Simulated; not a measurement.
## Band extrema and thermoelectric coefficients of GaP

How do electrons and holes move in GaP? Find the band edges, their curvature and the transport coefficients against doping.

Method: DFT r2SCAN, scalar-relativistic, plane waves, PAW; PAW set soft_1.

## Step 1: Starting point

It takes space group F-43m (No. 216, cubic). Conventional cell: a = 5.451 Å, b = 5.451 Å, c = 5.451 Å, α = 90.00°, β = 90.00°, γ = 90.00°. Nearest to Ga lie 4 P at 2.36 Å. P has 4 Ga at 2.36 Å nearest. Farther neighbours are not listed.

## Step 2: A first look on a coarse mesh

A coarse mesh with broad smearing shows cheaply whether there is a gap and how far the cell is from rest. The later settings follow from it.

Contents of input.yaml:

```yaml
crystal:
  lattice:
    - [0.0, 2.7255, 2.7255]
    - [2.7255, 0.0, 2.7255]
    - [2.7255, 2.7255, 0.0]
  atoms:
    - { symbol: Ga, position: [0.0, 0.0, 0.0] }
    - { symbol: P, position: [0.25, 0.25, 0.25] }
kpoints:
  mp_grid: { grid: [6, 6, 6] }
hamiltonian:
  xc: r2scan
  pseudopotentials: { kind: paw, paw: { folder: soft_1 } }
scf:
  occupations: { method: gaussian, width: 0.1 }
output:
  forces: true
  stress: true
  eigenvalues: true
```

The run is started by

```sh
$ dft run input.yaml --threads 4 --pin off --max-ram 16384MiB --backend cpu --events-out ev --progress --plain --runs-dir out
```

Numbers of over 12 decimals in the logs are rounded to 6 here.

Output:

```text
Engine: dft, aarch64-unknown-linux-gnu
Pseudopotentials: kind: paw
Pseudopotential: Ga, paw, valence charge 13, recommended cutoff 500 eV (meta_gga), soft_1/Ga.paw
Pseudopotential: P, paw, valence charge 5, recommended cutoff 500 eV (meta_gga), soft_1/P.paw
Functional definition: r2SCAN
  parameter k0 = 0.174
  parameter k1 = 0.065
  parameter a1 = 4.9479
  exchange = r2scan_x(k0 = k0, k1 = k1, a1 = a1)
  correlation = r2scan_c
Crystal: 2 atoms, lattice volume = 40.492 Å³
Basis set: ecut = 500 eV, 965 PW (Γ), exchange–correlation on 120×120×120 points (64 copies of the dense FFT grid, shifted against one another)
Bands: 13, of which v1, the nominal top of the filled ones, is band 9 counted from 1 (8 counted from 0)
Symmetry: 24 space group operations
Space group: F-43m (ITA 216), of the structure as read, at distance tolerance 3.4e-5 Å
k-points: 16 of 216 (time reversal used)
Non-local potential: Ga, projectors of the file, l = 0: 2, l = 1: 2, l = 2: 3, l = 3: 1
Non-local potential: P, projectors of the file, l = 0: 2, l = 1: 2, l = 2: 1
PAW form: soft (Blöchl's): semilocal exchange-correlation on the pseudo side does not see the compensation charge
PAW frozen core: Ga, regenerated for the run's functional (the file was generated under x = pbe(κ = 0.804, μ = 0.219515), c = pbe(β = 0.066725))
PAW frozen core: P, regenerated for the run's functional (the file was generated under x = pbe(κ = 0.804, μ = 0.219515), c = pbe(β = 0.066725))
PAW one-centre angular grid: Ga, 590 points (default); XC on 160 Gauss nodes
PAW one-centre angular grid: P, 302 points (default); XC on 160 Gauss nodes
Initial density: superposition of atomic densities (chi_scale 0.1, normalization cell, long waves kept (reshape's long-wave potential 0.00 eV rms))
Initial wavefunctions: pseudopotential atomic-orbital guess
Functional: x = r2scan, c = r2scan; τ floored in thin density (d = 2e-4 eV/Å³)
SCF iter   1: F=—  HF=-4550.475212 eV  |F-HF|=—  |Δ(HF+E_count)|=         —  Δρ=5.03e-2  dr2=6.78e-1  dr2_τ=1.73e-2  ethr=3.10e-3  ⟨swp⟩=6.1  Hψ=1418  notcnv=0
preconditioner: auto → none  [insulator: Δε(μ)=2.138 eV  Ē_g=16.231 eV  σ=0.100 eV  W_gap=1.00  n_scr=14 (ndim 8)  ℏωp=24.8 eV  f_vac=0.000  D(μ)=0.00/eV (n_scr^D=0)  ε∞_Penn≈3.3]
SCF iter   2: F=—  HF=-4550.454521 eV  |F-HF|=—  |Δ(HF+E_count)|=   2.07e-2  Δρ=2.33e-2  dr2=1.08e-1  dr2_τ=8.56e-4  ethr=3.10e-3  ⟨swp⟩=2.2  Hψ=420  notcnv=0
SCF iter   3: F=—  HF=-4550.478601 eV  |F-HF|=—  |Δ(HF+E_count)|=   2.41e-2  Δρ=5.36e-3  dr2=8.07e-3  dr2_τ=4.22e-4  ethr=6.03e-4  ⟨swp⟩=2.0  Hψ=275  notcnv=0
SCF iter   4: F=—  HF=-4550.477970 eV  |F-HF|=—  |Δ(HF+E_count)|=   6.31e-4  Δρ=8.21e-4  dr2=1.37e-4  dr2_τ=1.75e-6  ethr=4.48e-5  ⟨swp⟩=2.0  Hψ=266  notcnv=0
SCF iter   5: F=—  HF=-4550.477938 eV  |F-HF|=—  |Δ(HF+E_count)|=   3.29e-5  Δρ=1.92e-4  dr2=1.56e-5  dr2_τ=2.54e-7  ethr=7.61e-7  ⟨swp⟩=2.0  Hψ=352  notcnv=0
SCF iter   6: F=—  HF=-4550.477931 eV  |F-HF|=—  |Δ(HF+E_count)|=   7.12e-6  Δρ=7.46e-5  dr2=2.86e-6  dr2_τ=1.24e-8  ethr=8.69e-8  ⟨swp⟩=2.1  Hψ=349  notcnv=0
SCF iter   7: F=—  HF=-4550.477929 eV  |F-HF|=—  |Δ(HF+E_count)|=   1.05e-6  Δρ=1.35e-5  dr2=1.09e-7  dr2_τ=3.24e-10  ethr=1.59e-8  ⟨swp⟩=2.0  Hψ=350  notcnv=0
SCF iter   8: F=-4550.477929 eV  HF=-4550.477929 eV  |F-HF|=1.22e-9  |Δ(HF+E_count)|=   4.47e-8  Δρ=1.38e-6  dr2=1.21e-9  dr2_τ=5.91e-12  ethr=5.56e-10  ⟨swp⟩=6.0  Hψ=1067  notcnv=0
SCF 1 converged in 8 iterations: F = -4550.477929 eV  dr2 = 1.21e-9
  greatest PAW one-centre occupation: 0.993 electrons in one spin orbital (limit 2), on the Ga atom at site 0 (counted from 0), in its partial waves of l = 2
SCF converged after 8 iterations
Free energy (F): -4550.477929 eV
Harris-Foulkes:  -4550.477929 eV  (|F-HF|=1.22e-9)
Internal energy: -4550.477929 eV  (E = F + TS)
E sigma→0 (E₀):  -4550.477929 eV
Fermi energy:    7.838280 eV
--- Per-component energies (eV) ---
  E_band       = -67.777386
  E_kinetic    = 180.134310
  E_local      = -1678.008034  (includes V_loc(G=0)·N_el)
  E_nonlocal   = -58.960338
  E_hartree    = 1018.555557
  E_xc         = -125.727754
  E_vxc        = -123.124275  (∫ρ·V_xc dr)
  E_paw        = -2573.203253  (= ΣΔE_a)
  E_vpaw       = -430.821526  (= ΣTr[D̂ρ^β])
  E_aug_tail   = 0.000030  (compensation charges beyond the density's cutoff)
  E_vtau       = 5.890223  (kinetic-family band-sum trace: ∫τ·v_τ [+ j·A + Jᵃ·Aᵃ] dr)
  E_ewald      = -1312.524540
  E_core_change = -0.743908  (= ΣΔE_core)
  E_smearing   = -0.000000  (= −TS)
  E_closure    = 0.000000  (closes the sum)
  Σ components = -4550.477929   (vs F -4550.477929, Δ=0.00e0)
--- Forces (eV/Å), atoms counted from 1 ---
  atom   1  Ga    -0.00000000     0.00000000    -0.00000000
  atom   2  P     -0.00000000     0.00000000    -0.00000000
  max |Σ_I F_I| component: 3.19e-16 eV/Å
--- Stress (GPa, compression-positive) ---
        0.065477      -0.000000      -0.000000
       -0.000000       0.065477       0.000000
       -0.000000       0.000000       0.065477
  P = ⅓ Tr σ = 0.0655 GPa (0.655 kbar)
--- Band table (eV; the first three rows and the last of 16) ---
  k-point 0: bands = [... 5 lower, -6.1367, 6.8855, 6.8855, 6.8855, 9.2490, 11.0566, 11.0566, 11.0566]
  k-point 1: bands = [... 5 lower, -5.7611, 4.4741, 6.4990, 6.4990, 9.7126, 11.6318, 11.6318, 12.3623]
  k-point 2: bands = [... 5 lower, -4.7687, 1.5273, 5.9369, 5.9369, 9.1611, 12.0234, 12.0234, 15.0660]
  k-point 15: bands = [... 5 lower, -2.9697, 0.0895, 3.3797, 3.5032, 10.6675, 10.8738, 14.9433, 14.9857]
```

Wall time 1.5 s (4 threads of Arm Neoverse V1, shared host); peak memory 0.41 GiB; 3.6 s of CPU time.

This step gave:

| Quantity | Value |
| --- | --- |
| free energy | -4550.4779 eV |
| pressure | 0.06548 GPa |
| energy per atom | -2275.2390 eV |
| volume per atom | 20.25 Å³/atom |
| VBM k | 0, 0, 0 |
| CBM k | 0, -0.5, -0.5 |
| gap on the ground-state mesh | 1.906 eV |
| direct gap on the ground-state mesh | 2.364 eV |

The cell starts near rest (0.1 GPa), and the mesh shows a gap of 1.91 eV.

## Step 3: Relaxation

Band edges move by tens of meV for each per cent of volume, so cell and ions are relaxed before anything is read from the bands.

input.yaml, the sections that differ from step 2:

```yaml
kpoints:
  mp_grid: { grid: [8, 8, 8] }
scf:
  occupations: { method: gaussian, width: 0.02 }
relax:
  adjacent_minimum: "off"
  f_tol: 0.005
  max_steps: 80
  cell: { stress_tol: 0.05 }
# crystal, hamiltonian, output: as in step 2
```

Output:

```text
[...]
Crystal: 2 atoms, lattice volume = 40.492 Å³
Basis set: ecut = 500 eV, 965 PW (Γ), exchange–correlation on 120×120×120 points (64 copies of the dense FFT grid, shifted against one another)
Bands: 13, of which v1, the nominal top of the filled ones, is band 9 counted from 1 (8 counted from 0)
Symmetry: 24 space group operations
[...]
k-points: 29 of 512 (time reversal used)
[...]
SCF iter   1: F=—  HF=-4550.486022 eV  |F-HF|=—  |Δ(HF+E_count)|=         —  Δρ=5.01e-2  dr2=6.69e-1  dr2_τ=1.71e-2  ethr=3.10e-3  ⟨swp⟩=6.4  Hψ=2626  notcnv=0
[...]
SCF iter   8: F=-4550.489958 eV  HF=-4550.489958 eV  |F-HF|=1.18e-9  |Δ(HF+E_count)|=   4.44e-8  Δρ=1.39e-6  dr2=1.23e-9  dr2_τ=6.35e-12  ethr=5.56e-10  ⟨swp⟩=6.0  Hψ=1901  notcnv=0
SCF 1 converged in 8 iterations: F = -4550.489958 eV  dr2 = 1.23e-9
[...]
relax step   1: F+E_penalty+E_count = -4550.48995759 eV  Δ(F+E_penalty+E_count) = +0.000e0 eV  max|allowed force component| = 1.411e-16 eV/Å  Δτ_max = 0.0000 Å  P = +0.037 GPa  Ω = 40.492 Å³  (8 SCF iters, dr2 threshold 1.00e-7 eV, accepted)
[...]
iter 1 solved again at ethr=1.61e-6 eV; its pass at ethr=3.10e-3 eV (dr2=2.91e-4 eV) is discarded
SCF iter   1: F=—  HF=-4550.489958 eV  |F-HF|=—  |Δ(HF+E_count)|=         —  Δρ=4.20e-6  dr2=2.96e-9  dr2_τ=1.52e-10  ethr=1.61e-6  ⟨swp⟩=2.7  Hψ=3549  notcnv=0
eigensolver tolerance schedule: the retry pair's looser diagonalisation over-reported the residual by 98323.20 of it (diagonalisation noise at an unbounded share of the residual, at the tolerance the schedule requests for it); recorded, not acted on — ethr = c·dr2/N_el stays at c = 1.0e-1
[...]
SCF iter   2: F=—  HF=-4550.489958 eV  |F-HF|=—  |Δ(HF+E_count)|=   1.57e-7  Δρ=3.48e-6  dr2=2.87e-9  dr2_τ=1.75e-10  ethr=1.64e-11  ⟨swp⟩=4.1  Hψ=976  notcnv=0
[...]
SCF iter   6: F=-4550.489958 eV  HF=-4550.489958 eV  |F-HF|=9.09e-13  |Δ(HF+E_count)|=  4.55e-12  Δρ=1.47e-8  dr2=4.09e-14  dr2_τ=2.44e-15  ethr=1.00e-12  ⟨swp⟩=5.9  Hψ=1895  notcnv=0
SCF 2 converged in 6 iterations: F = -4550.489958 eV  dr2 = 4.09e-14
relax step   2: F+E_penalty+E_count = -4550.48995759 eV  Δ(F+E_penalty+E_count) = -8.167e-10 eV  max|allowed force component| = 1.527e-16 eV/Å  Δτ_max = 0.0000 Å  P = +0.037 GPa  Ω = 40.492 Å³  stress off target by 3.71e-2 GPa  SCF on the basis re-selected at this cell (its energy is not comparable with the rows above)  (6 SCF iters)
basis re-selected at this cell: Δ(F+E_penalty+E_count) = -8.167e-10 eV, ΔP = +0.000 GPa vs the last step (what re-selecting the basis moved, of the pressure what is left beyond the Pulay correction that the steps carried, after the strain that the cell walked since its last selection, with what the two solves' SCF thresholds leave and, on support functions, any second-order correction that the steps lacked; it is no  [...]
SCF converged after 6 iterations
Free energy (F): -4550.489958 eV
[...]
Internal energy: -4550.489958 eV  (E = F + TS)
E sigma→0 (E₀):  -4550.489958 eV
Fermi energy:    7.828611 eV
[...]
--- Stress (GPa, compression-positive) ---
        0.037142       0.000000      -0.000000
        0.000000       0.037142       0.000000
       -0.000000       0.000000       0.037142
  P = ⅓ Tr σ = 0.0371 GPa (0.371 kbar)
--- Band table (eV; the first three rows and the last of 29) ---
  k-point 0: bands = [... 5 lower, -6.1415, 6.8804, 6.8804, 6.8804, 9.2446, 11.0544, 11.0544, 11.0544]
  k-point 1: bands = [... 5 lower, -5.9277, 5.2571, 6.6415, 6.6415, 9.7736, 11.4205, 11.4205, 11.7392]
  k-point 2: bands = [... 5 lower, -5.3251, 2.9158, 6.1887, 6.1887, 9.4262, 11.9503, 11.9503, 13.7690]
  k-point 28: bands = [... 5 lower, -2.9514, 0.1479, 3.1701, 3.3400, 11.9135, 12.1759, 13.4234, 13.4640]
--- Relaxed structure (1 steps of the walk, 1 accepted, 1 SCFs on fresh bases) ---
  F+E_penalty+E_count = -4550.48995759 eV   max|allowed force component| = 1.527e-16 eV/Å   (the final SCF, on the basis selected at the relaxed cell)
  cell:  # Å, volume = 40.4919 Å³
    - [0.0, 2.7255, 2.7255]
    - [2.7255, 0.0, 2.7255]
    - [2.7255, 2.7255, 0.0]
  atoms:
    - { symbol: Ga, position: [0.0, 0.0, 0.0] }
    - { symbol: P, position: [0.250000, 0.250000, 0.250000] }
```

Wall time 2.7 s (4 threads); peak memory 0.44 GiB.

Little changed from the start: no atom moved by 0.005 Å and no cell edge by 0.1 %.

Numbers from this step:

* free energy: -4550.4900 eV
* pressure: 0.03714 GPa
* energy per atom: -2275.2450 eV
* CBM k: 0, 0.375, 0.375
* gap on the ground-state mesh: 1.897 eV

## Step 4: Tight relaxation

The runs that follow take small differences, which need a base closer to rest than an ordinary relaxation gives.

input.yaml, the sections that differ from step 3:

```yaml
scf:
  occupations: { method: fixed }
relax:
  adjacent_minimum: "off"
  f_tol: 0.001
  max_steps: 60
  cell: { stress_tol: 0.01 }
# crystal, kpoints, hamiltonian, output: as in step 3
```

Output:

```text
[...]
Crystal: 2 atoms, lattice volume = 40.492 Å³
Basis set: ecut = 500 eV, 965 PW (Γ), exchange–correlation on 120×120×120 points (64 copies of the dense FFT grid, shifted against one another)
Bands: 13, of which v1, the nominal top of the filled ones, is band 9 counted from 1 (8 counted from 0)
Symmetry: 24 space group operations
[...]
k-point 28: bands = [... 5 lower, -2.9545, 0.1454, 3.1676, 3.3376, 11.9095, 12.1706, 13.4195, 13.4591]
--- Relaxed structure (2 steps of the walk, 2 accepted, 1 SCFs on fresh bases) ---
[...]
cell:  # Å, volume = 40.5045 Å³
    - [0, 2.725782, 2.725782]
    - [2.725782, 0, 2.725782]
    - [2.725782, 2.725782, 0]
  atoms:
    - { symbol: Ga, position: [0, 0, 0] }
    - { symbol: P, position: [0.25, 0.25, 0.25] }
[key lines of the parts left out:]
SCF converged after 7 iterations
Free energy (F): -4550.489956 eV
Fermi energy:    6.876485 eV
P = ⅓ Tr σ = 0.0099 GPa (0.099 kbar)
```

Wall time 3.6 s (4 threads); peak memory 0.44 GiB.

Little changed from the start: no atom moved by 0.005 Å and no cell edge by 0.1 %.

This step gave:

```yaml
pressure: 0.009869 GPa
direct_gap_on_the_ground_state_mesh: 2.361 eV
```

## Step 5: Bands over the whole zone

A mesh of 18×18×18 points at fixed density shows where the extrema lie and feeds the interpolation.

Contents of input.yaml:

```yaml
crystal:
  lattice:
    - [0.0, 2.7257815497, 2.7257815497]
    - [2.7257815497, 0.0, 2.7257815497]
    - [2.7257815497, 2.7257815497, 0.0]
  atoms:
    - { symbol: Ga, position: [0.0, 0.0, 0.0] }
    - { symbol: P, position: [0.25, 0.25, 0.25] }
kpoints:
  mp_grid: { grid: [8, 8, 8] }
  band_path:
    path:
      - [[0.0, 0.0, 0.0], [-0.5, -0.5, 0.0], [-0.375, -0.375, 0.25]]
      - [[-0.375, 0.0, 0.375], [0.0, 0.0, 0.0], [0.0, 0.0, 0.5], [-0.5, -0.25, 0.25], [-0.5, -0.5, 0.0]]
    npoints: 8
hamiltonian:
  xc: r2scan
  pseudopotentials: { kind: paw, paw: { folder: soft_1 } }
scf:
  occupations: { method: gaussian, width: 0.01 }
  n_extra_bands: 8
output:
  eigenvalues: true
  boltztrap: { nscf_kmesh: [18, 18, 18] }
checkpoint:
  read: start.run
  write: ck
  compress: false
  write_wavefunctions: false
  write_every: 100000
```

Output:

```text
[...]
Crystal: 2 atoms, lattice volume = 40.504 Å³
Basis set: ecut = 500 eV, 965 PW (Γ), exchange–correlation on 120×120×120 points (64 copies of the dense FFT grid, shifted against one another)
Bands: 17, of which v1, the nominal top of the filled ones, is band 9 counted from 1 (8 counted from 0)
Symmetry: 24 space group operations
[...]
k-points: 29 of 512 (time reversal used)
[...]
Stability of the state it starts from, as read at its close in the unpolarized treatment: not read negative (Ritz values of 1 − χ₀K, real part plus size of imaginary part, from 2.6 to 3.5, by its mixing steps under the symmetry group of the SCF that read it)
[...]
SCF iter   3: F=-4550.489956 eV  HF=-4550.489956 eV  |F-HF|=7.79e-10  |Δ(HF+E_count)|=   1.43e-9  Δρ=2.06e-6  dr2=1.21e-9  dr2_τ=4.10e-11  ethr=2.51e-11  ⟨swp⟩=1.0  Hψ=1344  notcnv=0
SCF 1 converged in 3 iterations: F = -4550.489956 eV  dr2 = 1.21e-9
[...]
NSCF: frozen V_eff on 50 k-points
[...]
SCF converged after 3 iterations
Free energy (F): -4550.489956 eV
[...]
Internal energy: -4550.489956 eV  (E = F + TS)
E sigma→0 (E₀):  -4550.489956 eV
Fermi energy:    7.824960 eV
[...]
--- Band table (eV; the first three rows and the last of 29) ---
  k-point 0: bands = [... 5 lower, -6.1430, 6.8765, 6.8765, 6.8765, 9.2379, 11.0505, 11.0505, 11.0505, ... 4 higher]
  k-point 1: bands = [... 5 lower, -5.9293, 5.2533, 6.6376, 6.6376, 9.7679, 11.4165, 11.4165, 11.7344, ... 4 higher]
  k-point 2: bands = [... 5 lower, -5.3269, 2.9126, 6.1851, 6.1851, 9.4212, 11.9463, 11.9463, 13.7633, ... 4 higher]
  k-point 28: bands = [... 5 lower, -2.9545, 0.1454, 3.1676, 3.3376, 11.9095, 12.1705, 13.4195, 13.4591, ... 4 higher]
```

The job ended after 5.3 s (4 threads; peak memory 0.41 GiB).

Electronic bands along the path, in eV, zero at the Fermi level of the run; v1 is the highest filled band, c1 the lowest empty one:

| point | v3 | v2 | v1 | c1 | c2 | c3 | c4 |
| --- | --- | --- | --- | --- | --- | --- | --- |
| Γ | -0.95 | -0.95 | -0.95 | 1.41 | 3.23 | 3.23 | 3.23 |
| halfway | -4.68 | -2.70 | -2.70 | 1.50 | 3.16 | 6.24 | 6.24 |
| X | -7.90 | -3.75 | -3.75 | 0.96 | 1.15 | 10.36 | 10.36 |
| halfway | -7.84 | -4.31 | -3.63 | 1.17 | 2.10 | 9.23 | 9.35 |
| U | -7.68 | -5.03 | -3.30 | 1.52 | 4.23 | 7.82 | 7.87 |
| jump to K | -7.68 | -5.03 | -3.30 | 1.52 | 4.23 | 7.82 | 7.87 |
| halfway | -5.29 | -3.47 | -1.64 | 2.73 | 4.40 | 4.43 | 5.37 |
| Γ | -0.95 | -0.95 | -0.95 | 1.41 | 3.23 | 3.23 | 3.23 |
| halfway | -4.91 | -1.64 | -1.64 | 1.60 | 4.12 | 4.12 | 5.94 |
| L | -7.79 | -2.12 | -2.12 | 1.09 | 4.09 | 4.09 | 7.88 |
| halfway | -7.56 | -4.24 | -2.96 | 2.87 | 3.69 | 5.96 | 7.46 |
| W | -7.68 | -4.66 | -4.49 | 4.08 | 4.35 | 5.59 | 5.63 |
| halfway | -7.80 | -4.24 | -4.16 | 2.10 | 2.30 | 8.12 | 8.22 |
| X | -7.90 | -3.75 | -3.75 | 0.96 | 1.15 | 10.36 | 10.36 |

The electronic bands as a text plot (rows in eV, shown from -7.9 to 3.2 only):

```
    3.0 |++++ ++                      ++              ++
    2.5 |  ++   ++      +   +++++++                  +       +
    2.1 | +  +    +    +   +       +++   ++         +        +
    1.6 |+    ++   ++    ++           +++  ++++               ++
    1.1 |       +++  ++++                      +++++           ++
    0.7 |          ++
    0.2 |
   -0.3 |
   -0.7 |
   -1.2 |**                      **********
   -1.6 | ***                   *  ***  *  ****
   -2.1 |    *                **               *****
   -2.6 |  ** **            **   **      **       ****
   -3.0 |       **         *       **               * *
   -3.5 |    *    *** *****     *                    * *
   -4.0 |            **          **        *            *    ****
   -4.4 |              **     **                      *  *****
   -4.9 |     **         ** **              *          ****
   -5.3 |                  *    *
   -5.8 |       **                           **
   -6.3 |                     **
   -6.7 |         *         **                 *
   -7.2 |                  *
   -7.7 |          ********                     *****************
         Γ           X  U|K            Γ         L        W     X
```

The path shows an indirect gap of 1.85 eV (valence top at Γ, conduction bottom between Γ and X). The least direct gap is 2.36 eV.

[end of part 1 of 2]

[Launcher and loader lines and one remark on files are left out of these logs.]

[Logs are printed without paths, hosts, clocks, repeated set-up lines and the standing remarks that a program may print on its own settings, such as how far it seeks lower states.]

[Hosts, paths, dates, database ids (printed as entryN), source tags and the programs' standing remarks are cut or masked in the printed files.]
